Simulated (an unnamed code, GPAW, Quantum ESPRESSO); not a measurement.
# PdCoO2: valence-band photoemission

Aim: the valence spectrum of PdCoO2 from He I to hard X-rays, and which orbitals make each feature. Spin–orbit coupling is left out of the bands throughout.

Calculated with the unnamed code, Quantum ESPRESSO 7.5 and GPAW 26.7.0; DFT, LDA, plane-wave PAW, default files, scalar-relativistic, in the first sound run; inputs show where later runs differ.

### 1. The starting structure

Symmetry: R-3m, No. 166, trigonal system. The conventional cell has a = 2.845 Å, b = 2.845 Å, c = 17.880 Å, α = 90.00°, β = 90.00°, γ = 120.00°. Pd has 2 O at 2.01 Å nearest. Nearest to Co lie 6 O at 1.91 Å. Nearest to O lie 3 Co at 1.91 Å and 1 Pd at 2.01 Å. Farther neighbours and most contacts between anions are not listed.

### 2. Self-consistent run, DOS and bands

First the ground state, then the DOS by atom and shell, which the cross sections turn into spectra. The DOS is taken on a denser mesh than the density.

input.yaml

```yaml
crystal:
  lattice:
    - [1.4224995077, 0.8212804737, 5.96]
    - [-1.4224995077, 0.8212804737, 5.96]
    - [0.0, -1.6425609474, 5.96]
  atoms:
    - { symbol: Pd, position: [0.0, 0.0, 0.0] }
    - { symbol: Co, position: [0.5, 0.5, 0.5], spin: 2.0 }
    - { symbol: O, position: [0.88785, 0.88785, 0.88785] }
    - { symbol: O, position: [0.11215, 0.11215, 0.11215] }
magnetization:
  spin_polarized: true
kpoints:
  mp_grid: { grid: [10, 10, 10] }
  band_path:
    path:
      - [[0.0, 0.0, 0.0], [0.5, 0.5, 0.5], [0.820674, 0.179326, 0.5]]
      - [[0.5, -0.179326, 0.179326], [0.5, 0.0, 0.0], [0.0, 0.0, 0.0], [0.339663, -0.339663, 0.0]]
      - [[0.660337, 0.0, 0.339663], [0.5, 0.0, 0.5], [0.0, 0.0, 0.0]]
    npoints: 12
scf:
  occupations: { method: fermi_dirac, width: 0.02 }
  n_extra_bands: 12
hamiltonian:
  xc: lda
  pseudopotentials: { kind: paw }
output:
  forces: true
  stress: true
  dos:
    projected: true
    de: 0.05
    e_range: [-30, 12]
    nscf_kmesh: { grid: [18, 18, 18] }
  fatbands: true
```

The run is started by

```console
$ dft run input.yaml --threads 4 --pin off --max-ram 8192MiB --backend cpu --events-out ev --progress --plain --runs-dir out
```

Numbers of over 12 decimals in the logs are rounded to 6 here.

Output:

```text
basis.fft_grid_basis auto: the FFT boxes are laid along the combinations [[1, 0, -1], [0, 1, -1], [0, 0, 1]] of the cell's own vectors, 2.845, 2.845 and 6.182 Å long. The dense box has 20×20×45 points. Along the cell's own vectors, as sized, it would have 45×45×45, 5.06 times as many. Of the 12 symmetry operations that the crystal satisfies within crystal.symmetry.tolerance (time reversal apart; of a slab, those that [...]
scf.n_extra_bands = 12 over 24 filled bands (N_el = 47.0): the run solves 36 bands
Engine: dft, x86_64-unknown-linux-gnu
Pseudopotentials: kind: paw
Pseudopotential: Pd, paw, valence charge 18, recommended cutoff 420 eV (normal), Pd.paw
Pseudopotential: Co, paw, valence charge 17, recommended cutoff 420 eV (normal), Co.paw
Pseudopotential: O, paw, valence charge 6, recommended cutoff 420 eV (normal), O.paw
Functional definition: SPW92
  exchange = slater_x
  correlation = pw_c
Crystal: 4 atoms, lattice volume = 41.777 Å³
Basis set: ecut = 420 eV, 829 PW (Γ), FFT grids on a1−a3, a2−a3, a3
Bands: 36, of which v1, the nominal top of the filled ones, is band 24 counted from 1 (23 counted from 0)
Symmetry: 12 space group operations
Space group: R-3m (ITA 166), of the structure as read, at distance tolerance 3.5e-5 Å
Magnetic group: BNS 166.97 (UNI 1327), of the structure as read, at distance tolerance 3.5e-5 Å
k-points: 116 of 1000
Non-local potential: Pd, projectors of the file, l = 0: 2, l = 1: 2, l = 2: 2, l = 3: 1
Non-local potential: Co, projectors of the file, l = 0: 3, l = 1: 2, l = 2: 3, l = 3: 1
Non-local potential: O, projectors of the file, l = 0: 2, l = 1: 2, l = 2: 1
PAW form: soft (Blöchl's): semilocal exchange-correlation on the pseudo side does not see the compensation charge
PAW frozen core: Pd, regenerated for the run's functional, and the local potential with it (the file was generated under x = pbe(κ = 0.804, μ = 0.219515), c = pbe(β = 0.066725))
PAW frozen core: Co, regenerated for the run's functional, and the local potential with it (the file was generated under x = pbe(κ = 0.804, μ = 0.219515), c = pbe(β = 0.066725))
PAW frozen core: O, regenerated for the run's functional, and the local potential with it (the file was generated under x = pbe(κ = 0.804, μ = 0.219515), c = pbe(β = 0.066725))
PAW one-centre angular grid: Pd, 590 points (default); XC on 64 Gauss nodes
PAW one-centre angular grid: Co, 590 points (default); XC on 64 Gauss nodes
PAW one-centre angular grid: O, 110 points (default); XC on 64 Gauss nodes
Initial density: superposition of atomic densities (chi_scale 0.1, normalization cell, long waves kept (reshape's long-wave potential 0.32 eV rms))
Starting moments: Σ|m| = 2 μB on 1 of 4 sites
Initial wavefunctions: pseudopotential atomic-orbital guess
Functional: x = slater, c = lda
SCF iter   1: F=—  HF=-13015.322054 eV  |F-HF|=—  |Δ(HF+E_count)|=         —  Δρ=1.87e-1 (↑8.53e-2 ↓1.87e-1)  dr2=1.75e1  dr2_m=4.67e0  M=0.320 μB ∫|m|=0.458 μB  β_m=0.30  ethr=3.10e-3  ⟨swp⟩=5.2  Hψ=33534  notcnv=0  defer=11
Mixer restart at iter 1: flushing history
preconditioner: auto → Kerker (q_TF=auto, 2.782 Å⁻¹)  [metal: Δε(μ)=0.012 eV  Ē_g=16.050 eV  σ=0.020 eV  W_gap=0.15  n_scr=16 (ndim 8)  ℏωp=32.0 eV  f_vac=0.000  D(μ)=1.28/eV (n_scr^D=4)]
spin=Collinear: Kerker preconditioning applied to the charge; magnetization (m = ρ↑ − ρ↓) channel mixes plain (no charge-response kernel on spin).
SCF iter   2: F=—  HF=-13016.570959 eV  |F-HF|=—  |Δ(HF+E_count)|=    1.25e0  Δρ=1.17e-1 (↑1.06e-1 ↓1.17e-1)  dr2=2.18e0  dr2_m=4.07e0  M=0.041 μB ∫|m|=0.131 μB  β_m=0.53  ethr=3.10e-3  ⟨swp⟩=2.2  Hψ=17306  notcnv=0  defer=1339
SCF iter   3: F=—  HF=-13016.463968 eV  |F-HF|=—  |Δ(HF+E_count)|=   1.07e-1  Δρ=6.22e-2 (↑1.88e-2 ↓6.22e-2)  dr2=2.92e0  dr2_m=3.83e-1  M=0.054 μB ∫|m|=0.095 μB  β_m=0.59  ethr=3.10e-3  ⟨swp⟩=2.0  Hψ=13878  notcnv=0  defer=1504
SCF iter   4: F=—  HF=-13016.411671 eV  |F-HF|=—  |Δ(HF+E_count)|=   5.23e-2  Δρ=1.76e-2 (↑9.19e-3 ↓1.76e-2)  dr2=1.46e-1  dr2_m=2.51e-2  M=0.006 μB ∫|m|=0.016 μB  β_m=0.63  ethr=3.10e-3  ⟨swp⟩=2.1  Hψ=10849  notcnv=0  defer=1505
SCF iter   5: F=—  HF=-13016.428054 eV  |F-HF|=—  |Δ(HF+E_count)|=   1.64e-2  Δρ=4.02e-3 (↑3.46e-3 ↓4.02e-3)  dr2=3.53e-2  dr2_m=8.03e-4  M=0.007 μB ∫|m|=0.011 μB  β_m=0.75  ethr=3.11e-4  ⟨swp⟩=2.2  Hψ=12929  notcnv=0  defer=1530
SCF iter   6: F=—  HF=-13016.428317 eV  |F-HF|=—  |Δ(HF+E_count)|=   2.63e-4  Δρ=5.01e-3 (↑5.01e-3 ↓2.40e-3)  dr2=1.44e-2  dr2_m=9.30e-4  M=0.006 μB ∫|m|=0.007 μB  β_m=0.76  ethr=7.52e-5  ⟨swp⟩=2.1  Hψ=15174  notcnv=0  defer=1530
SCF iter   7: F=—  HF=-13016.427190 eV  |F-HF|=—  |Δ(HF+E_count)|=   1.13e-3  Δρ=1.59e-3 (↑1.59e-3 ↓7.96e-4)  dr2=2.26e-3  dr2_m=1.06e-4  M=0.004 μB ∫|m|=0.004 μB  β_m=0.80  ethr=3.05e-5  ⟨swp⟩=2.1  Hψ=10980  notcnv=0  defer=1530
SCF iter   8: F=—  HF=-13016.427110 eV  |F-HF|=—  |Δ(HF+E_count)|=   8.03e-5  Δρ=6.95e-4 (↑5.69e-4 ↓6.95e-4)  dr2=6.15e-4  dr2_m=2.74e-6  M=0.003 μB ∫|m|=0.003 μB  β_m=0.90  ethr=4.80e-6  ⟨swp⟩=2.1  Hψ=11070  notcnv=0  defer=1533
SCF iter   9: F=—  HF=-13016.427063 eV  |F-HF|=—  |Δ(HF+E_count)|=   4.64e-5  Δρ=1.97e-4 (↑1.97e-4 ↓1.52e-4)  dr2=7.70e-5  dr2_m=4.00e-7  M=0.002 μB ∫|m|=0.002 μB  β_m=0.85  ethr=1.31e-6  ⟨swp⟩=1.0  Hψ=9361  notcnv=0  defer=1528
SCF iter  10: F=—  HF=-13016.427055 eV  |F-HF|=—  |Δ(HF+E_count)|=   8.09e-6  Δρ=9.10e-5 (↑7.44e-5 ↓9.10e-5)  dr2=7.97e-6  dr2_m=1.15e-6  M=0.001 μB ∫|m|=0.001 μB  β_m=0.92  ethr=1.64e-7  ⟨swp⟩=1.0  Hψ=8386  notcnv=0  defer=1525
SCF iter  11: F=—  HF=-13016.427054 eV  |F-HF|=—  |Δ(HF+E_count)|=   1.26e-6  Δρ=3.28e-5 (↑3.28e-5 ↓2.77e-5)  dr2=1.67e-6  dr2_m=4.61e-8  M=0.001 μB ∫|m|=0.001 μB  β_m=0.96  ethr=1.70e-8  ⟨swp⟩=1.5  Hψ=8550  notcnv=0  defer=1525
SCF iter  12: F=—  HF=-13016.427054 eV  |F-HF|=—  |Δ(HF+E_count)|=   2.48e-8  Δρ=1.31e-5 (↑1.26e-5 ↓1.31e-5)  dr2=2.25e-7  dr2_m=1.95e-8  M=0.001 μB ∫|m|=0.001 μB  β_m=0.98  ethr=3.54e-9  ⟨swp⟩=1.0  Hψ=8392  notcnv=0  defer=1525
SCF iter  13: F=—  HF=-13016.427054 eV  |F-HF|=—  |Δ(HF+E_count)|=   4.21e-9  Δρ=9.52e-6 (↑9.52e-6 ↓6.31e-6)  dr2=6.12e-8  dr2_m=4.97e-9  M=0.000 μB ∫|m|=0.000 μB  β_m=0.87  ethr=4.78e-10  ⟨swp⟩=2.6  Hψ=12586  notcnv=0  defer=1525
SCF iter  14: F=—  HF=-13016.427054 eV  |F-HF|=—  |Δ(HF+E_count)|=   8.87e-9  Δρ=2.79e-6 (↑2.17e-6 ↓2.79e-6)  dr2=7.13e-9  dr2_m=1.68e-9  M=0.000 μB ∫|m|=0.000 μB  β_m=0.93  ethr=1.30e-10  ⟨swp⟩=2.2  Hψ=10443  notcnv=0  defer=1525
SCF iter  15: F=—  HF=-13016.427054 eV  |F-HF|=—  |Δ(HF+E_count)|=   1.32e-9  Δρ=2.02e-6 (↑2.01e-6 ↓2.02e-6)  dr2=5.56e-9  dr2_m=3.56e-10  M=0.000 μB ∫|m|=0.000 μB  β_m=0.94  ethr=1.52e-11  ⟨swp⟩=1.0  Hψ=8352  notcnv=0  defer=1525
SCF iter  16: F=-13016.427054 eV  HF=-13016.427054 eV  |F-HF|=1.24e-9  |Δ(HF+E_count)|=  1.07e-10  Δρ=1.04e-6 (↑1.04e-6 ↓9.74e-7)  dr2=1.42e-9  dr2_m=2.04e-11  M=0.000 μB ∫|m|=0.000 μB  ethr=1.18e-11  ⟨swp⟩=7.4  Hψ=36038  notcnv=0
SCF 1 converged in 16 iterations: F = -13016.427054 eV  dr2 = 1.42e-9
  greatest PAW one-centre occupation: 1.001 electrons in one spin orbital (limit 2), on the Co atom at site 1 (counted from 0), in its partial waves of l = 1
WARN: the starting moments were not kept: the SCF closed with an absolute magnetisation of 1.7e-5 μB, where they sum to 2 μB in size (1 site). That is at most 0.1 of that sum. Measured as dr2_m measures the in/out step, that magnetisation stands 1.6e-10 eV from none, at or under the dr2_threshold of 1.0e-7 eV: it is no larger than a step whose dr2_m would equal this threshold. The system may hold no moment; this SCF  [...]
NSCF: frozen V_eff on 87 k-points
NSCF: frozen V_eff on 580 k-points
SCF converged after 16 iterations
Magnetization: 0.0000 μB (23.5000 up, 23.5000 down)
Absolute magnetization: 0.0000 μB (∫|ρ↑−ρ↓|, with the PAW one-centre terms)
Spin contamination: 0.0000 ħ² per cell (⟨S²⟩ above its minimum at these occupations)
Per-site moments (μB) at R_I (Å): [(1.1235063653903547e-5, 0.827162), (1.498776132033704e-6, 0.787881), (7.683329583586378e-7, 0.787881), (7.683329584211284e-7, 0.787881)]
Free energy (F): -13016.427054 eV
Harris-Foulkes:  -13016.427054 eV  (|F-HF|=1.24e-9)
Internal energy: -13016.423192 eV  (E = F + TS)
E sigma→0 (E₀):  -13016.425123 eV
Entropy (-TS):   -0.003862 eV (-0.966 meV/atom)
Fermi energy:    14.121727 eV
--- Per-component energies (eV) ---
  E_band       = -516.530716
  E_kinetic    = 1308.496539
  E_local      = -6060.322773  (includes V_loc(G=0)·N_el)
  E_nonlocal   = 782.463705
  E_hartree    = 2469.076982
  E_xc         = -467.351226
  E_vxc        = -598.565525  (∫ρ·V_xc dr)
  E_paw        = -5365.406092  (= ΣΔE_a)
  E_vpaw       = -886.759684  (= ΣTr[D̂ρ^β])
  E_aug_tail   = 0.004976  (compensation charges beyond the density's cutoff)
  E_ewald      = -5684.678129
  E_core_change = 1.292827  (= ΣΔE_core)
  E_smearing   = -0.003862  (= −TS)
  E_closure    = 0.000000  (closes the sum)
  Σ components = -13016.427054   (vs F -13016.427054, Δ=0.00e0)
--- Forces (eV/Å), atoms counted from 1 ---
  atom   1  Pd    -0.00000000     0.00000000    -0.00000000
  atom   2  Co    -0.00000000     0.00000000    -0.00000000
  atom   3  O      0.00000000    -0.00000000    -0.42176533
  atom   4  O      0.00000000     0.00000000     0.42176533
  max |Σ_I F_I| component: 1.11e-16 eV/Å
--- Stress (GPa, compression-positive) ---
      -13.921783       0.000000       0.000000
        0.000000     -13.921783      -0.000000
        0.000000      -0.000000     -17.884288
  P = ⅓ Tr σ = -15.2426 GPa (-152.426 kbar)
--- Band table (eV; the first three rows and the last of 232) ---
  k-point 0 ↑: bands = [... 20 lower, 12.5142, 12.7287, 12.7287, 13.2070, 16.1356, 16.1356, 16.9800, 20.3749, ... 8 higher]
  k-point 1 ↑: bands = [... 20 lower, 12.5105, 12.8480, 13.0011, 13.2520, 15.8951, 16.0472, 17.1426, 20.8716, ... 8 higher]
  k-point 2 ↑: bands = [... 20 lower, 12.4968, 12.9632, 13.3985, 13.4152, 15.4654, 15.8499, 17.4347, 22.0197, ... 8 higher]
  k-point 115 ↓: bands = [... 20 lower, 12.6457, 13.3924, 13.3924, 13.6982, 15.8273, 15.8273, 18.1401, 19.2562, ... 8 higher]
```

Wall time 11 s (4 threads of AMD EPYC 9B45 (Zen 5), shared host); peak memory 0.94 GiB.

In the SCF lines HF is the Harris–Foulkes energy and dr2 the Hartree energy of the density residual, in eV; the loop may stop once dr2 is under the threshold and the program's other checks hold. Hψ counts applications of the Hamiltonian.

This step gave:

| Item | Value |
| --- | --- |
| free energy | -13016.4271 eV |
| energy at zero smearing | -13016.4251 eV |
| smearing term TS | 0.003862 eV |
| Fermi energy | 14.12 eV |
| symmetry operations | 12 |
| pressure | -15.24 GPa |
| zero of energy | Fermi level |
| share of occupied states in no projected shell | 0.0149 of the occupied states in the window |
| DOS at the Fermi level | 0.7345 states/eV/cell |

Electronic bands along the path, in eV, zero at the Fermi level; # counts the bands kept:

```tsv
point	up #12	up #13	up #14	up #15	down #12	down #13	down #14	down #15
Γ	-1.33	-1.33	-0.86	2.07	-1.33	-1.33	-0.86	2.07
halfway	-1.02	-1.02	-0.55	1.93	-1.02	-1.02	-0.55	1.93
T	-0.67	-0.67	-0.36	1.76	-0.67	-0.67	-0.36	1.76
halfway	-0.81	-0.58	-0.37	0.90	-0.81	-0.58	-0.37	0.90
H2	-0.98	-0.50	0.53	1.31	-0.98	-0.50	0.53	1.31
jump to H0	-0.98	-0.50	0.53	1.31	-0.98	-0.50	0.53	1.31
halfway	-0.88	-0.43	0.64	1.31	-0.88	-0.43	0.64	1.31
L	-0.54	-0.27	0.84	1.32	-0.54	-0.27	0.84	1.32
halfway	-1.05	-0.58	-0.52	1.25	-1.05	-0.58	-0.52	1.25
Γ	-1.33	-1.33	-0.86	2.07	-1.33	-1.33	-0.86	2.07
halfway	-0.67	-0.48	-0.36	1.27	-0.67	-0.48	-0.36	1.27
S0	-0.98	-0.48	0.52	1.32	-0.98	-0.48	0.52	1.32
jump to S2	-0.98	-0.48	0.52	1.32	-0.98	-0.48	0.52	1.32
halfway	-0.72	-0.70	0.36	1.65	-0.72	-0.70	0.36	1.65
F	-0.61	-0.27	0.19	1.96	-0.61	-0.27	0.19	1.96
halfway	-0.98	-0.69	-0.42	0.80	-0.98	-0.69	-0.42	0.80
Γ	-1.33	-1.33	-0.86	2.07	-1.33	-1.33	-0.86	2.07
```

Of the projections kept (Pd d, Co s, Co d, O s, O p, not projected), the largest for each band there; the rest of the weight can lie on other orbitals:

```tsv
point	up #12	up #13	up #14	up #15	down #12	down #13	down #14	down #15
Γ	Co d 0.69	Co d 0.69	Co d 0.79	Co d 0.48	Co d 0.69	Co d 0.69	Co d 0.79	Co d 0.48
T	Pd d 0.72	Pd d 0.72	Co d 0.79	Co d 0.54	Pd d 0.72	Pd d 0.72	Co d 0.79	Co d 0.54
H2	Co d 0.70	Co d 0.85	Co d 0.41	Co d 0.60	Co d 0.70	Co d 0.85	Co d 0.41	Co d 0.60
H0	Co d 0.70	Co d 0.85	Co d 0.41	Co d 0.60	Co d 0.70	Co d 0.85	Co d 0.41	Co d 0.60
L	Co d 0.90	Pd d 1.00	Pd d 0.67	Co d 0.63	Co d 0.90	Pd d 1.00	Pd d 0.67	Co d 0.63
Γ	Co d 0.69	Co d 0.69	Co d 0.79	Co d 0.48	Co d 0.69	Co d 0.69	Co d 0.79	Co d 0.48
```

The DOS has structure finer than the step of the table below, so its rows give means over 2 eV, whole bins alone (the curve runs from -22.1 to 11.9 eV). Peaks (eV: height): total -18.7: 8.65, -1.7: 6.84, -1.1: 6.89, -0.7: 10.0; O 2p -7.4: 2.50, -5.8: 2.61, -5.6: 3.72, -4.9: 2.37; Pd 4d -3.7: 1.54, -2.1: 4.23, -1.7: 5.29, 0.5: 1.33; Co 3d -1.4: 2.32, -1.1: 4.74, -0.7: 7.29, 1.3: 3.11; Co 4p* 4.2: 0.708, 8.9: 0.450, 10.3: 0.531, 11.0: 0.551.

* holds the states left over by the projection beside any projected weight of its own, shared among the starred shells. Table of DOS by E, zero at the Fermi level; means over each step; 7 of 9 lines; values in states/eV/cell:

```tsv
E (eV)	total	O 2p	Pd 4d	Co 3d	Co 4p*	Pd 5p*	Co 4s
-20	0.815	0.00836	0.0198	0.0124	0.00276	6.9e-4	0.123
-18	1.19	0.00519	0.0204	0.0612	0.00279	0.00138	0.00631
-16	0	0	0	0	0	0	0
-14	0	0	0	0	0	0	0
-12	0	0	0	0	0	0	0
-10	0	0	0	0	0	0	0
-8	1.32	0.940	0.147	0.159	0.0107	0.00825	0.0417
-6	2.91	1.93	0.271	0.607	0.0166	0.0150	0.0444
-4	2.71	1.38	1.03	0.191	0.0373	0.0365	0.0133
-2	3.91	0.300	2.53	0.980	0.0353	0.0360	0.0153
0	3.36	0.449	0.733	2.02	0.0492	0.0486	0.00990
2	1.80	0.654	0.125	0.921	0.0284	0.0286	0.00251
4	0.868	0.105	0.0907	0.0311	0.286	0.286	0.0434
6	0.214	0.00671	0.00323	0.00146	0.0838	0.0838	0.0251
8	0.454	0.0153	0.00244	0.00131	0.174	0.174	0.0704
10	1.12	0.0408	0.00352	0.00212	0.423	0.423	0.200
```

Sums over each group's atoms; a table of it gives point samples, which can step over narrow peaks. Table of DOS of the group by E, zero at the Fermi level; values in states/eV:

```tsv
E (eV)	O3: O 2p	Pd1: Pd 4d	Co2: Co 3d	Co2: Co 4s	O3: O 2s	Pd1: Pd 5s
-22	0	0	0	0	0	0
-20	0.00822	0.0138	0.00330	0.188	0.539	5.5e-4
-18	0	0	0	0	0	0
-16	0	0	0	0	0	0
-14	0	0	0	0	0	0
-12	0	0	0	0	0	0
-10	0	0	0	0	0	0
-8	0.705	0.111	0.128	0.0484	0.00826	0.00164
-6	2.18	0.393	0.734	0.0503	0.0182	0.00242
-4	1.28	1.38	0.201	0.00646	0.0108	0.00501
-2	0.517	3.43	0.456	0.0153	0.0176	9.1e-4
0	0.108	0.383	0.173	0.00272	0.0248	3.2e-5
2	0.350	0.0857	0.366	3.0e-4	0.00281	6.5e-5
4	0.238	0.188	0.0695	0.0664	0.0331	0.00119
6	0.00555	0.00255	0.00116	0.0271	0.0118	1.2e-4
8	0.0122	6.6e-4	0.00109	0.0609	0.0152	1.5e-4
10	0.0332	0.00242	0.00185	0.161	0.0287	5.3e-4
```

This run's widths, added to any smearing of the DOS itself: Gaussian 0.3 eV, Lorentzian 0.2 eV plus 0.08 an eV of depth. Table of intensity by binding energy, zero at the Fermi level; values in % of the maximum within 13 eV:

```tsv
binding energy (eV)	21.2 eV	60 eV	250 eV	1486.7 eV	9251.7 eV
-1	3.00	2.59	2.16	2.45	2.22
0	19.0	18.9	17.2	16.3	13.4
1	74.2	81.5	78.4	73.0	58.2
2	90.9	57.2	36.4	87.0	89.7
3	45.8	26.3	14.6	37.2	39.0
4	63.3	35.0	17.4	33.5	34.5
5	65.1	37.4	19.3	22.0	21.8
6	59.4	36.6	20.9	16.6	15.1
7	49.6	28.3	14.2	12.2	12.6
8	25.9	14.6	7.22	6.69	7.73
9	5.99	3.49	1.84	1.86	2.21
10	2.61	1.60	0.916	1.03	1.35
11	1.54	1.01	0.634	0.779	1.17
12	-	0.745	0.527	0.704	1.20
13	-	0.625	0.507	0.731	1.40
14	-	0.595	0.563	0.863	1.81
15	-	0.660	0.727	1.17	2.63
16	-	0.893	1.12	1.87	4.37
17	-	1.60	2.21	3.73	8.96
18	-	4.11	5.98	10.2	24.6
19	-	7.45	10.9	18.9	46.3
20	-	4.08	5.96	10.6	27.7
21	-	1.73	2.48	4.45	11.8
22	-	0.828	1.15	2.03	5.22
```

Maxima picked by a test of local sharpness, so broad peaks and shoulders can be missing; peaks within 0.45 eV of a curve's cut are left out. Valence peaks, by row:

```tsv
photon energy (eV)	binding energy (eV)	height (% of the maximum within 13 eV)	main shell	its share (%)
21.2	5.65	63.67	O 2p	79.11
21.2	4.7	67.3	O 2p	71.13
21.2	1.7	100	Pd 4d	82.74
21.2	0.65	82.46	Pd 4d	41.52
60	18.9	7.533	O 2s	80.44
60	5.65	39.61	O 2p	59.1
60	4.8	37.76	O 2p	59.24
60	1.55	71.5	Pd 4d	59.29
60	0.65	100	Co 3d	72.02
250	18.9	11.07	O 2s	87.51
250	5.7	22.95	Co 3d	59.4
250	0.65	100	Co 3d	87.15
1487	18.9	19.04	O 2s	91.85
1487	3.55	37.28	Pd 4d	92.08
1487	1.65	100	Pd 4d	88.22
1487	0.7	77	Pd 4d	49.25
9252	18.95	46.56	O 2s	92.24
9252	3.55	38.89	Pd 4d	94.26
9252	1.7	100	Pd 4d	95
```

The intensity has structure finer than the step of the table below, so its rows give means over 2 eV, whole bins alone (the curve runs from -22.1 to 1.43 eV). Peaks (eV: height): Pd L-beta2 -2.0: 100.0; Co L-alpha -0.7: 99.6; O K -5.7: 99.9, -0.6: 37.8; O K, E along x -5.6: 116, -0.6: 42.2; O K, E along y -5.6: 116, -0.6: 42.2.

Shapes are the site's partial DOS without matrix elements, which overweights lines from ligand s bands. The intensity by emission energy less the core level's binding energy, zero at the Fermi level; means over each step; values in % of the unpolarised maximum:

```tsv
emission energy less the core level's binding energy (eV)	Pd L-beta2	Co L-alpha	O K	O K, E along x	O K, E along y	O K, E along z
-20	1.54	0.795	0.527	0.452	0.452	0.678
-18	1.73	0.998	0.540	0.466	0.466	0.688
-16	1.70	0.325	0.509	0.464	0.464	0.599
-14	2.16	0.281	0.770	0.699	0.699	0.913
-12	3.27	0.406	1.45	1.28	1.28	1.79
-10	6.04	0.922	4.32	3.49	3.49	5.98
-8	14.0	5.47	44.7	33.6	33.6	66.7
-6	29.1	14.9	91.1	96.7	96.7	80.1
-4	61.0	8.73	67.2	70.4	70.4	60.7
-2	93.3	32.6	20.9	23.1	23.1	16.6
0	48.3	45.2	16.7	17.8	17.8	14.2
```

Shapes are the site's partial DOS without matrix elements, which overweights lines from ligand s bands. Emission peaks, by row:

```tsv
line	energy (eV)	height (%)
Pd L-beta2	-1.95	100
Co L-alpha	-5.7	18.24
Co L-alpha	-0.7	100
O K	-5.65	100
O K	-4.85	96.18
O K	-2.15	23.37
O K	-0.55	37.9
O K, E along x	-5.6	116.4
O K, E along x	-2.1	26.39
O K, E along x	-0.6	42.27
O K, E along y	-5.6	116.4
O K, E along y	-2.1	26.39
O K, E along y	-0.6	42.27
O K, E along z	-7.3	110.2
O K, E along z	-4.65	82.8
O K, E along z	-2.25	17.49
O K, E along z	-0.5	29.78
```

Broadened DOS, unweighted empty DOS against E, zero at the Fermi level; read off at these points:

```tsv
E (eV)	broadened DOS, unweighted empty DOS (states/eV/cell)
-0.50	0.00914
0.00	0.547
0.50	1.77
1.00	1.94
1.50	4.29
1.58	4.28
2.00	1.52
2.50	0.0232
3.00	0.128
3.50	0.910
4.00	1.59
4.50	0.695
5.00	0.265
5.50	0.204
6.00	0.201
6.50	0.227
7.00	0.218
7.50	0.221
8.00	0.295
8.50	0.685
9.00	1.05
9.50	1.04
10.00	1.01
10.50	1.28
10.58	1.28
11.00	1.24
```

Recipe: projected DOS times atomic cross section and asymmetry factor (unpolarised light, 54.7° from the beam), occupied states only, Fermi edge at 20 K, a Lorentzian width of 0.2 eV growing by 0.08 eV per eV of binding energy, and a resolution of 0.3 eV. Curves are cut 10 eV under the photon energy, above any shell that the free atom's threshold puts out of reach, or at the lower edge of the window: 11.2 eV at 21.2 eV, 22.1 eV at 60 eV, 22.1 eV at 250 eV, 22.1 eV at 1486.7 eV and 22.1 eV at 9251.7 eV. A star in tables and legends marks shells that hold the states left over by the projection (1.5 % of the filled ones), a stand-in for orbitals that the files don't project on. Matrix elements of the solid and inelastic losses aren't modelled, nor non-dipole terms, which matter above 3 keV.

(Continued in part 2 of 8.)

[Logs are printed without paths, hosts, clocks, repeated set-up lines and the standing remarks that a program may print on its own settings, such as how far it seeks lower states.]

[Hosts, paths, dates, database ids (printed as entryN), source tags and the programs' standing remarks are cut or masked in the printed files.]

[Maps of the electrostatic potential energy from the unnamed code leave out the sawtooth potential of an applied field or a dipole correction, so their vacuum need not be flat; work functions include it.]

[Peak lists hold at most the 14 tallest peaks of each spectrum; further lines can be left out.]
